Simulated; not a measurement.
# Calculated records

```cif
data_sr4al7zn
_symmetry_space_group_name_H-M 'Pm'
_symmetry_Int_Tables_number 6
_cell_length_a 7.8946
_cell_length_b 4.8044
_cell_length_c 7.9060
_cell_angle_alpha 90.000
_cell_angle_beta 90.000
_cell_angle_gamma 90.000
_cell_volume 299.87
loop_
_atom_site_label
_atom_site_type_symbol
_atom_site_symmetry_multiplicity
_atom_site_Wyckoff_symbol
_atom_site_fract_x
_atom_site_fract_y
_atom_site_fract_z
_atom_site_occupancy
Sr1 Sr 1 a 0.04846 0.00000 0.24775 1
Sr2 Sr 1 b 0.55109 0.50000 0.75227 1
Sr3 Sr 1 b 0.45289 0.50000 0.24414 1
Sr4 Sr 1 a 0.94570 0.00000 0.75404 1
Al1 Al 1 a 0.33951 0.00000 0.56886 1
Al2 Al 1 b 0.83502 0.50000 0.06772 1
Al3 Al 1 b 0.83806 0.50000 0.43129 1
Al4 Al 1 a 0.34301 0.00000 0.93571 1
Al5 Al 1 b 0.15991 0.50000 0.93344 1
Al6 Al 1 a 0.66096 0.00000 0.43041 1
Zn1 Zn 1 a 0.66455 0.00000 0.06514 1
Al7 Al 1 b 0.16084 0.50000 0.56922 1
_calc_subject 'Effective band structure of Sr4Al7Zn (Al on 88 % of the Zn sites, one arrangement)'
_calc_method 'DFT, PBEsol, plane-wave PAW, default files, scalar-relativistic'
_calc_program 'unnamed code'
_calc_settings_of_one_run 'cutoff 420 eV, 4×4×4 k-mesh, Fermi-Dirac occupations, smearing width 0.05 eV, photon energies (21.2, 60, 100, 1486.7, 9251.7) eV, gaussian fwhm 0.2 eV, lorentzian fwhm at zero 0.2 eV, lorentzian slope 0.05 eV per eV, sample temperature 300 K, light unpolarised, analyser angle 60 deg from the beam (unpolarised) or the polarisation (linear), emission gaussian fwhm 0.3 eV, DOS method Gaussian, spectral half width 0.08 eV, supercell matrix ([-1, -2, -1], [-1, 0, 1], [-1, 1, 0]), paw'
_calc_cost '2 runs, 4.1 min in all on 4 threads of Arm Neoverse V2, shared host (the runs of this entry)'
_calc_notes 'The structure was built from a prototype and need not be the compound’s stable phase. The program’s warnings: gradients without spin orbit. At 1486.7 eV the valence spectrum has its highest listed peak within 13 eV at 7.0 eV (Zn 3d), and the deeper Sr 4p line at 17.4 eV is higher still (without the spin–orbit splitting that a measurement shows).'
_calc_least_gap_of_the_main_run_on_its_meshes_and_path 'under 0.05 eV or none'
_calc_weight_of_the_stored_levels_near_the_edges_6_ev_each_way_at_most_held_by_levels_of_under_half_a_state '12 %, in 12.6 levels a point'
_calc_strongest_listed_peak_within_13_ev_of_the_zero_at_1486p7_ev '7.0 eV binding, mostly Zn 3d'
_calc_strongest_listed_peak_within_13_ev_of_the_zero_at_21p2_ev '7.0 eV binding, mostly Zn 3d'
_calc_zn_3d_centre_of_the_filled_part '-6.90 eV (10.0 states an atom)'
```

[Logs are printed without paths, hosts, clocks, repeated set-up lines and the standing remarks that a program may print on its own settings, such as how far it seeks lower states.]

[Hosts, paths, dates, database ids (printed as entryN), source tags and the programs' standing remarks are cut or masked in the printed files.]

[Maps of the electrostatic potential energy from the program leave out the sawtooth potential of an applied field or a dipole correction, so their vacuum need not be flat; work functions include it.]
